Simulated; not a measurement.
# Simulated STM of Ta(331)

Aim: Tersoff-Hamann images and vacuum spectra of Ta(331).

Program: an electronic-structure code. Level of theory: plane-wave DFT, PBE-D3(BJ), built-in PAW, in the first sound run; inputs show where later runs differ. Results are calculated unless marked as measured.

## (1) The structure

The cell holds 24 atoms: 24 Ta. Its edges and angles: a = 4.681 Å, b = 10.467 Å, c = 25.733 Å, α = 90.0°, β = 90.0°, γ = 102.9°. Vacuum lies along c.

## (2) Relaxation

The structure is relaxed first, because levels and dipoles at a surface follow the positions of the outer atoms.

Contents of input.yaml:

```yaml
crystal:
  lattice:
    - [4.68104689, 0.0, 0.0]
    - [-2.34052345, 10.20210517, 0.0]
    - [0.0, 0.0, 25.7327099098]
  atoms:
    - { symbol: Ta, position: [0.26315789, 0.52631579, 0.3303188832] }
    - { symbol: Ta, position: [0.68421053, 0.36842105, 0.345073763] }
    - { symbol: Ta, position: [0.10526316, 0.21052632, 0.3598286427] }
    - { symbol: Ta, position: [0.52631579, 0.05263158, 0.3745835224] }
    - { symbol: Ta, position: [0.94736842, 0.89473684, 0.3893384021] }
    - { symbol: Ta, position: [0.36842105, 0.73684211, 0.4040932818] }
    - { symbol: Ta, position: [0.78947368, 0.57894737, 0.4188481615] }
    - { symbol: Ta, position: [0.21052632, 0.42105263, 0.4336030413] }
    - { symbol: Ta, position: [0.63157895, 0.26315789, 0.448357921] }
    - { symbol: Ta, position: [0.05263158, 0.10526316, 0.4631128007] }
    - { symbol: Ta, position: [0.47368421, 0.94736842, 0.4778676804] }
    - { symbol: Ta, position: [0.89473684, 0.78947368, 0.4926225601] }
    - { symbol: Ta, position: [0.31578947, 0.63157895, 0.5073774399] }
    - { symbol: Ta, position: [0.73684211, 0.47368421, 0.5221323196] }
    - { symbol: Ta, position: [0.15789474, 0.31578947, 0.5368871993] }
    - { symbol: Ta, position: [0.57894737, 0.15789474, 0.551642079] }
    - { symbol: Ta, position: [0.0, 0.0, 0.5663969587] }
    - { symbol: Ta, position: [0.42105263, 0.84210526, 0.5811518385] }
    - { symbol: Ta, position: [0.84210526, 0.68421053, 0.5959067182] }
    - { symbol: Ta, position: [0.26315789, 0.52631579, 0.6106615979] }
    - { symbol: Ta, position: [0.68421053, 0.36842105, 0.6254164776] }
    - { symbol: Ta, position: [0.10526316, 0.21052632, 0.6401713573] }
    - { symbol: Ta, position: [0.52631579, 0.05263158, 0.654926237] }
    - { symbol: Ta, position: [0.94736842, 0.89473684, 0.6696811168] }
kpoints:
  mp_grid: { grid: [6, 3, 1] }
hamiltonian:
  xc: pbe
  dispersion: d3bj
scf:
  occupations: { method: fermi_dirac, width: 0.1 }
  convergence: { dr2_threshold: 1.0e-08 }
efield:
  axis: 3
  dipole_correction: true
  ramp_position: 0.97
  ramp_width: 0.06
relax:
  f_tol: 0.015
  max_steps: 90
  constraints: [{ sites: [0, 1, 2, 3, 4, 5, 6, 7] }]
output:
  write_potential: true
  write_density: true
  volumetric_format: npy
```

Run with:

```console
> dft run input.yaml --threads 4 --pin off --max-ram 12288MiB --backend cpu --events-out ev --progress --plain --runs-dir out
```

Numbers of over 12 decimals in the logs are rounded to 6 here.

The log of the run:

```text
Warning: crystal.symmetry: narrowed to the stabiliser of the k-point mesh — unitary ops 2 → 1; excluded 1 operation that carries a point of the 6×3×1 mesh (shift [0, 0, 0]) off the mesh (the run samples exactly the mesh kpoints.mp_grid names, as under crystal.symmetry.detect: false, and its converged state has the mesh's symmetry, not the crystal's; ε∞, the Born charges and the force constants of a linear response (`dielectric:` by the response, `phonons.method: dfpt`) are averaged over those of the crystal's operations that the state keeps within a tolerance, where `mesh_tensors`, `unaveraged_element` or `gamma_mean_max_change_ev_ang2` stands beside them; [rest of the remark cut]
Engine: dft, aarch64-unknown-linux-gnu
Pseudopotentials: kind: paw
Pseudopotential: Ta, paw, valence charge 13, recommended cutoff 420 eV (normal), Ta.paw
Functional definition: PBE
  parameter kappa = 0.804
  parameter beta = 0.066725
  exchange = pbe_x(kappa = kappa, mu = beta*pi^2/3)
  correlation = pbe_c(beta = beta)
Crystal: 24 atoms, lattice volume = 1228.905 Å³
Basis set: ecut = 420 eV, 24031 PW (Γ), exchange–correlation on 64×144×360 points (8 copies of the dense FFT grid, shifted against one another)
Bands: 188, of which v1, the nominal top of the filled ones, is band 156 counted from 1 (155 counted from 0)
Symmetry: 1 space group operations
k-points: 10 of 18 (time reversal used)
Non-local potential: Ta, projectors of the file, l = 0: 3, l = 1: 2, l = 2: 2, l = 3: 1
PAW form: soft (Blöchl's): semilocal exchange-correlation on the pseudo side does not see the compensation charge
PAW one-centre angular grid: Ta, 590 points (default); XC on 64 Gauss nodes
Initial density: superposition of atomic densities (neutral atoms: chi_scale 0, normalization atom), corrected by the library's trained network
Initial wavefunctions: pseudopotential atomic-orbital guess
Functional: x = pbe(κ = 0.804, μ = 0.219515), c = pbe(β = 0.066725)
SCF iter   1: F=—  HF=-238369.367337 eV  |F-HF|=—  |Δ(HF+E_count)|=         —  Δρ=4.58e-3  dr2=3.45e0  ethr=1.77e-3  p=0.000 e·Å  D=2.56e-11 V/Å  ΔV_dip=-0.00 eV  dr2_dipole=5.19e-7  V_vac-E_F(+/−)=4.49/4.49 eV  ⟨swp⟩=13.0  Hψ=10000  notcnv=0
efield: sawtooth ramp at fractional position 0.9700 (set: `efield.ramp_position`, or a place that a band, a saddle search or an elastic batch's reference lends), width 0.0600; the density the first Hamiltonian is built on has a dipole p = 0.000 e·Å; the dipole correction subtracts the counter field D = 2.56e-11 V/Å, which shifts the + side's vacuum level by -0.00 eV against the − side's; the planar-averaged density in the ramp window peaks in size at 1.2e-5 e/Å³
preconditioner: auto → LDOS  [metal: Δε(μ)=0.018 eV  Ē_g=3.485 eV  σ=0.100 eV  W_gap=0.04  n_scr=222 (ndim 8)  ℏωp=11.6 eV  f_vac=0.555  D(μ)=30.93/eV (n_scr^D=214)  β→1.0]
SCF iter   2: F=—  HF=-238369.243542 eV  |F-HF|=—  |Δ(HF+E_count)|=   1.24e-1  Δρ=1.58e-3  dr2=1.28e-1  ethr=1.11e-3  p=-0.000 e·Å  D=-1.60e-5 V/Å  ΔV_dip=0.00 eV  dr2_dipole=1.36e-6  V_vac-E_F(+/−)=4.15/4.15 eV  ⟨swp⟩=3.1  Hψ=2490  notcnv=0
SCF iter   3: F=—  HF=-238369.245482 eV  |F-HF|=—  |Δ(HF+E_count)|=   1.94e-3  Δρ=4.07e-4  dr2=1.02e-2  ethr=4.11e-5  p=-0.000 e·Å  D=-4.47e-6 V/Å  ΔV_dip=0.00 eV  dr2_dipole=8.18e-7  V_vac-E_F(+/−)=4.17/4.17 eV  ⟨swp⟩=2.0  Hψ=2355  notcnv=0
SCF iter   4: F=—  HF=-238369.245605 eV  |F-HF|=—  |Δ(HF+E_count)|=   1.23e-4  Δρ=1.36e-4  dr2=6.32e-4  ethr=3.28e-6  p=0.000 e·Å  D=4.21e-6 V/Å  ΔV_dip=-0.00 eV  dr2_dipole=1.11e-7  V_vac-E_F(+/−)=4.14/4.14 eV  ⟨swp⟩=2.0  Hψ=2492  notcnv=0
SCF iter   5: F=—  HF=-238369.245665 eV  |F-HF|=—  |Δ(HF+E_count)|=   6.06e-5  Δρ=4.30e-5  dr2=7.01e-5  ethr=2.02e-7  p=-0.000 e·Å  D=-2.69e-6 V/Å  ΔV_dip=0.00 eV  dr2_dipole=8.11e-9  V_vac-E_F(+/−)=4.14/4.14 eV  ⟨swp⟩=2.8  Hψ=2629  notcnv=0
SCF iter   6: F=—  HF=-238369.245686 eV  |F-HF|=—  |Δ(HF+E_count)|=   2.07e-5  Δρ=1.58e-5  dr2=7.33e-6  ethr=2.25e-8  p=0.000 e·Å  D=8.15e-7 V/Å  ΔV_dip=-0.00 eV  dr2_dipole=2.28e-9  V_vac-E_F(+/−)=4.13/4.13 eV  ⟨swp⟩=3.1  Hψ=4189  notcnv=0
SCF iter   7: F=—  HF=-238369.246261 eV  |F-HF|=—  |Δ(HF+E_count)|=   5.75e-4  Δρ=3.88e-6  dr2=4.41e-7  ethr=2.35e-9  p=-0.000 e·Å  D=-3.37e-7 V/Å  ΔV_dip=0.00 eV  dr2_dipole=2.60e-10  V_vac-E_F(+/−)=4.13/4.13 eV  ⟨swp⟩=2.0  Hψ=2720  notcnv=0
SCF iter   8: F=—  HF=-238369.246261 eV  |F-HF|=—  |Δ(HF+E_count)|=   3.99e-7  Δρ=1.48e-6  dr2=5.46e-8  ethr=1.41e-10  p=0.000 e·Å  D=7.53e-9 V/Å  ΔV_dip=-0.00 eV  dr2_dipole=3.49e-12  V_vac-E_F(+/−)=4.13/4.13 eV  ⟨swp⟩=2.2  Hψ=3318  notcnv=0
SCF iter   9: F=-238369.246261 eV  HF=-238369.246261 eV  |F-HF|=1.20e-8  |Δ(HF+E_count)|=   6.72e-8  Δρ=4.81e-7  dr2=5.26e-9  ethr=3.21e-12  p=-0.000 e·Å  D=-5.27e-8 V/Å  ΔV_dip=0.00 eV  dr2_dipole=4.17e-14  V_vac-E_F(+/−)=4.13/4.13 eV  ⟨swp⟩=11.2  Hψ=13828  notcnv=0
SCF 1 converged in 9 iterations: F = -238369.246261 eV  dr2 = 5.26e-9
  greatest PAW one-centre occupation: 1.000 electrons in one spin orbital (limit 2), on the Ta atom at site 5 (counted from 0), in its partial waves of l = 0
relax step   1: F+E_penalty+E_count = -238369.24626133 eV  Δ(F+E_penalty+E_count) = +0.000e0 eV  max|allowed force component| = 1.943e0 eV/Å  Δτ_max = 0.0000 Å  (9 SCF iters, accepted)
Initial density: handed on by an earlier stage of this run
Initial wavefunctions: those handed on with the density
iter 1 solved again at ethr=3.80e-4 eV; its pass at ethr=3.10e-3 eV (dr2=1.19e0 eV) is discarded
SCF iter   1: F=—  HF=-238369.829745 eV  |F-HF|=—  |Δ(HF+E_count)|=         —  Δρ=5.42e-3  dr2=1.38e0  ethr=3.80e-4  p=-0.000 e·Å  D=-1.74e-7 V/Å  ΔV_dip=0.00 eV  dr2_dipole=7.07e-2  V_vac-E_F(+/−)=4.15/4.15 eV  ⟨swp⟩=1.7  Hψ=5900  notcnv=0
efield: sawtooth ramp at fractional position 0.9700 (set: `efield.ramp_position`, or a place that a band, a saddle search or an elastic batch's reference lends), width 0.0600; the density the first Hamiltonian is built on has a dipole p = -0.000 e·Å; the dipole correction subtracts the counter field D = -1.74e-7 V/Å, which shifts the + side's vacuum level by +0.00 eV against the − side's; the planar-averaged density in the ramp window peaks in size at 1.4e-6 e/Å³
eigensolver tolerance schedule calibrated: the retry pair's looser diagonalisation under-reported the residual by θ = 0.14 (0.15/decade); ethr = c·dr2/N_el runs at the constant in force after the calibration composes with the one it found (an armed cap, an earlier calibration), c = 4.3e-2
[...]
preconditioner: auto → LDOS  [metal: Δε(μ)=0.005 eV  Ē_g=3.564 eV  σ=0.100 eV  W_gap=0.01  n_scr=222 (ndim 8)  ℏωp=11.6 eV  f_vac=0.566  D(μ)=28.79/eV (n_scr^D=198)  β→1.0]
SCF iter   2: F=—  HF=-238369.939203 eV  |F-HF|=—  |Δ(HF+E_count)|=   5.80e-5  Δρ=3.99e-5  dr2=5.35e-5  ethr=5.16e-7  p=-0.038 e·Å  D=-5.59e-3 V/Å  ΔV_dip=0.14 eV  dr2_dipole=6.49e-7  V_vac-E_F(+/−)=4.27/4.13 eV  ⟨swp⟩=1.7  Hψ=2196  notcnv=0
SCF iter   3: F=—  HF=-238369.939206 eV  |F-HF|=—  |Δ(HF+E_count)|=   3.59e-6  Δρ=2.00e-5  dr2=1.87e-5  ethr=1.71e-8  p=-0.038 e·Å  D=-5.56e-3 V/Å  ΔV_dip=0.14 eV  dr2_dipole=9.91e-9  V_vac-E_F(+/−)=4.27/4.13 eV  ⟨swp⟩=3.0  Hψ=3707  notcnv=0
SCF iter   4: F=—  HF=-238369.939780 eV  |F-HF|=—  |Δ(HF+E_count)|=   5.74e-4  Δρ=5.01e-6  dr2=1.42e-6  ethr=6.00e-9  p=-0.038 e·Å  D=-5.56e-3 V/Å  ΔV_dip=0.14 eV  dr2_dipole=3.86e-9  V_vac-E_F(+/−)=4.27/4.13 eV  ⟨swp⟩=2.0  Hψ=2572  notcnv=0
SCF iter   5: F=—  HF=-238369.939780 eV  |F-HF|=—  |Δ(HF+E_count)|=   2.34e-7  Δρ=1.31e-6  dr2=5.87e-8  ethr=4.55e-10  p=-0.038 e·Å  D=-5.55e-3 V/Å  ΔV_dip=0.14 eV  dr2_dipole=1.53e-10  V_vac-E_F(+/−)=4.27/4.13 eV  ⟨swp⟩=2.0  Hψ=2589  notcnv=0
SCF iter   6: F=-238369.939780 eV  HF=-238369.939780 eV  |F-HF|=7.04e-9  |Δ(HF+E_count)|=   6.32e-8  Δρ=4.05e-7  dr2=5.09e-9  ethr=3.21e-12  p=-0.038 e·Å  D=-5.55e-3 V/Å  ΔV_dip=0.14 eV  dr2_dipole=2.75e-10  V_vac-E_F(+/−)=4.27/4.13 eV  ⟨swp⟩=11.0  Hψ=14500  notcnv=0
SCF 6 converged in 6 iterations: F = -238369.939780 eV  dr2 = 5.09e-9
relax step   6: F+E_penalty+E_count = -238369.93978038 eV  Δ(F+E_penalty+E_count) = -1.268e-4 eV  max|allowed force component| = 3.829e-3 eV/Å  Δτ_max = 0.0027 Å  (6 SCF iters, accepted)
NSCF: frozen V_eff on 10 k-points
the band table was solved once a step of the walk had ended and its energy, with any forces and stress, was formed, with the checks that follow a solve (7474 applications of the Hamiltonian). They found nothing against the state; the energy, forces and stress were not computed again (output.eigenvalues in the input reference)
WARN: The output density's exchange-correlation potential varies sharply where the density is thin. Do not read a vacuum level from v_tot or v_xc, or from such a field of the output density. On a cell that repeats whose density bears no net charge and no dipole along the vacuum's axis use v_es (v_loc + v_h of the components); under efield.dipole_correction with no amplitude use v_es + v_field, which holds any externa [...]
SCF converged after 6 iterations
Free energy (F): -238369.939780 eV
Harris-Foulkes:  -238369.939780 eV  (|F-HF|=7.04e-9)
Internal energy: -238368.969863 eV  (E = F + TS)
E sigma→0 (E₀):  -238369.454822 eV
Entropy (-TS):   -0.969917 eV (-40.413 meV/atom)
Fermi energy:    3.983333 eV
Dipole field:    D = -0.005538 V/Å  (p = -0.037614 e·Å, saw-weighted, corrected)
Work function:   Φ+ = 4.2713 eV   Φ− = 4.1287 eV
Levels:          The Fermi level and band energies are counted from a zero that moves with the ramp; work functions are not
--- Per-component energies (eV) ---
  E_band       = -7095.671793
  E_kinetic    = 8756.627769
  E_local      = -352490.388747  (includes V_loc(G=0)·N_el)
  E_nonlocal   = 363.015555
  E_hartree    = 171926.477282
  E_xc         = -5222.887558
  E_vxc        = -4870.201304  (∫ρ·V_xc dr)
  E_paw        = -201517.443550  (= ΣΔE_a)
  E_vpaw       = -2707.515488  (= ΣTr[D̂ρ^β])
  E_aug_tail   = 0.003522  (compensation charges beyond the density's cutoff)
  E_efield     = 0.000104  (sawtooth field / dipole correction)
  E_vefield    = -0.158300  (∫n·V_field dr)
  E_ewald      = 139826.875371
  E_disp       = -11.249611  (pairwise vdW)
  E_smearing   = -0.969917  (= −TS)
  E_closure    = 0.000000  (closes the sum)
  Σ components = -238369.939780   (vs F -238369.939780, Δ=0.00e0)
--- Forces (eV/Å), atoms counted from 1 ---
  atom   1  Ta     0.00254037    -0.61419817     1.98631711
  atom   2  Ta     0.00624468    -0.13424467     0.43035639
  atom   3  Ta    -0.00212986     0.81050032    -0.03971635
  atom   4  Ta    -0.00105749    -0.13446097     0.29752003
  atom   5  Ta     0.00080044     0.01656677     0.01822304
  atom   6  Ta     0.00169770    -0.10599360    -0.29335122
  atom   7  Ta    -0.00909980    -0.07123494    -1.28754339
  atom   8  Ta     0.00097193     0.23502512    -1.11004152
  atom   9  Ta     0.00001521     0.00091536    -0.00010778
  atom  10  Ta     0.00001288    -0.00094353    -0.00029719
  atom  11  Ta     0.00001947    -0.00149353    -0.00009063
  atom  12  Ta     0.00008168     0.00017348     0.00212934
  atom  13  Ta    -0.00006604     0.00118951    -0.00085090
  atom  14  Ta     0.00007236     0.00350013    -0.00032699
  atom  15  Ta     0.00005264     0.00044240    -0.00100803
  atom  16  Ta    -0.00004873    -0.00382904     0.00000756
  atom  17  Ta     0.00005803     0.00050236    -0.00143239
  atom  18  Ta     0.00022442     0.00131958     0.00151696
  atom  19  Ta     0.00005604     0.00238378     0.00015030
  atom  20  Ta     0.00043955     0.00041312    -0.00108477
  atom  21  Ta    -0.00018423     0.00009049    -0.00027781
  atom  22  Ta     0.00007311    -0.00200406     0.00131422
  atom  23  Ta     0.00022636    -0.00279745    -0.00151995
  atom  24  Ta    -0.00099888    -0.00182203     0.00010035
  max |Σ_I F_I| component: 1.36e-5 eV/Å
--- Band table (eV; the first three rows and the last of 10) ---
  k-point 0: bands = [... 152 lower, 3.7469, 3.7513, 3.8776, 4.1137, 4.1284, 4.1657, 4.2854, 4.3531, ... 28 higher]
  k-point 1: bands = [... 152 lower, 3.7267, 3.7797, 3.8866, 4.0459, 4.1639, 4.2059, 4.2619, 4.2819, ... 28 higher]
  k-point 2: bands = [... 152 lower, 3.8212, 3.8557, 3.9078, 4.0066, 4.0968, 4.1052, 4.2524, 4.3293, ... 28 higher]
  k-point 9: bands = [... 152 lower, 3.6163, 3.7176, 3.7652, 3.8427, 3.8932, 4.0036, 4.0951, 4.2003, ... 28 higher]
--- Relaxed structure (6 steps of the walk, 6 accepted, 0 SCFs on fresh bases) ---
  F+E_penalty+E_count = -238369.93978038 eV   max|allowed force component| = 3.829e-3 eV/Å
  atoms:
    - { symbol: Ta, position: [0.263158, 0.526316, 0.330319] }
    - { symbol: Ta, position: [0.684211, 0.368421, 0.345074] }
    - { symbol: Ta, position: [0.105263, 0.210526, 0.359829] }
    - { symbol: Ta, position: [0.526316, 0.052632, 0.374584] }
    - { symbol: Ta, position: [0.947368, 0.894737, 0.389338] }
    - { symbol: Ta, position: [0.368421, 0.736842, 0.404093] }
    - { symbol: Ta, position: [0.789474, 0.57894737, 0.418848] }
    - { symbol: Ta, position: [0.210526, 0.42105263, 0.433603] }
    - { symbol: Ta, position: [0.631836, 0.263826, 0.445073] }
    - { symbol: Ta, position: [0.051637, 0.103406, 0.459041] }
    - { symbol: Ta, position: [0.471641, 0.943122, 0.474271] }
    - { symbol: Ta, position: [0.893759, 0.787430, 0.490317] }
    - { symbol: Ta, position: [0.315417, 0.630840, 0.505146] }
    - { symbol: Ta, position: [0.736699, 0.473389, 0.519259] }
    - { symbol: Ta, position: [0.157187, 0.314237, 0.533705] }
    - { symbol: Ta, position: [0.577605, 0.155339, 0.545924] }
    - { symbol: Ta, position: [-0.000763441, -0.00135407, 0.559456] }
    - { symbol: Ta, position: [0.419173, 0.837924, 0.581794] }
    - { symbol: Ta, position: [0.838019, 0.675686, 0.591901] }
    - { symbol: Ta, position: [0.261852, 0.523959, 0.605021] }
    - { symbol: Ta, position: [0.682813, 0.366367, 0.616845] }
    - { symbol: Ta, position: [0.101497, 0.203478, 0.631800] }
    - { symbol: Ta, position: [0.529202, 0.059002, 0.645328] }
    - { symbol: Ta, position: [0.949878, 0.901352, 0.653879] }
```

Run time: 9.5 min. Hardware: 4 threads of Arm Neoverse V1, shared host; peak memory 4.6 GiB; 38 min of CPU time.

The steps of the relaxation:

| step | energy less that of the first step (eV) | largest force component (eV/Å) |
| --- | --- | --- |
| 1 | 0.0000 | 1.9433 |
| 2 | -0.4427 | 0.6784 |
| 3 | -0.6710 | 0.2343 |
| 4 | -0.6921 | 0.1004 |
| 5 | -0.6934 | 0.0229 |
| 6 | -0.6935 | 0.0038 |

The atoms that moved most (Å):

| atom | dx | dy | dz | length |
| --- | --- | --- | --- | --- |
| Ta24 | -0.004 | 0.067 | -0.407 | 0.412 |
| Ta23 | -0.001 | 0.065 | -0.247 | 0.255 |
| Ta22 | -0.001 | -0.072 | -0.215 | 0.227 |
| Ta21 | -0.002 | -0.021 | -0.221 | 0.222 |
| Ta17 | 0.000 | -0.014 | -0.179 | 0.179 |
| Ta16 | 0.000 | -0.026 | -0.147 | 0.149 |
| Ta20 | -0.001 | -0.024 | -0.145 | 0.147 |
| Ta19 | 0.001 | -0.087 | -0.103 | 0.135 |

Numbers from this step:

```yaml
energy_at_zero_smearing: -238369.4548 eV
work_function_upper_face: 4.271 eV
work_function_lower_face: 4.129 eV
dipole_along_the_normal: -0.03761 e·Å
step_between_the_vacuum_levels: 0.1425 eV
```

The relaxation took 6 steps and lowered the energy by 0.69 eV; the largest force on the free atoms ends at 0.0038 eV/Å.

The work function of the upper face is 4.27 eV.

(Continued in part 2 of 3.)

[Logs are printed without paths, hosts, clocks, repeated set-up lines and the standing remarks that a program may print on its own settings, such as how far it seeks lower states.]

[Hosts, paths, dates, database ids (printed as entryN), source tags and the programs' standing remarks are cut or masked in the printed files.]
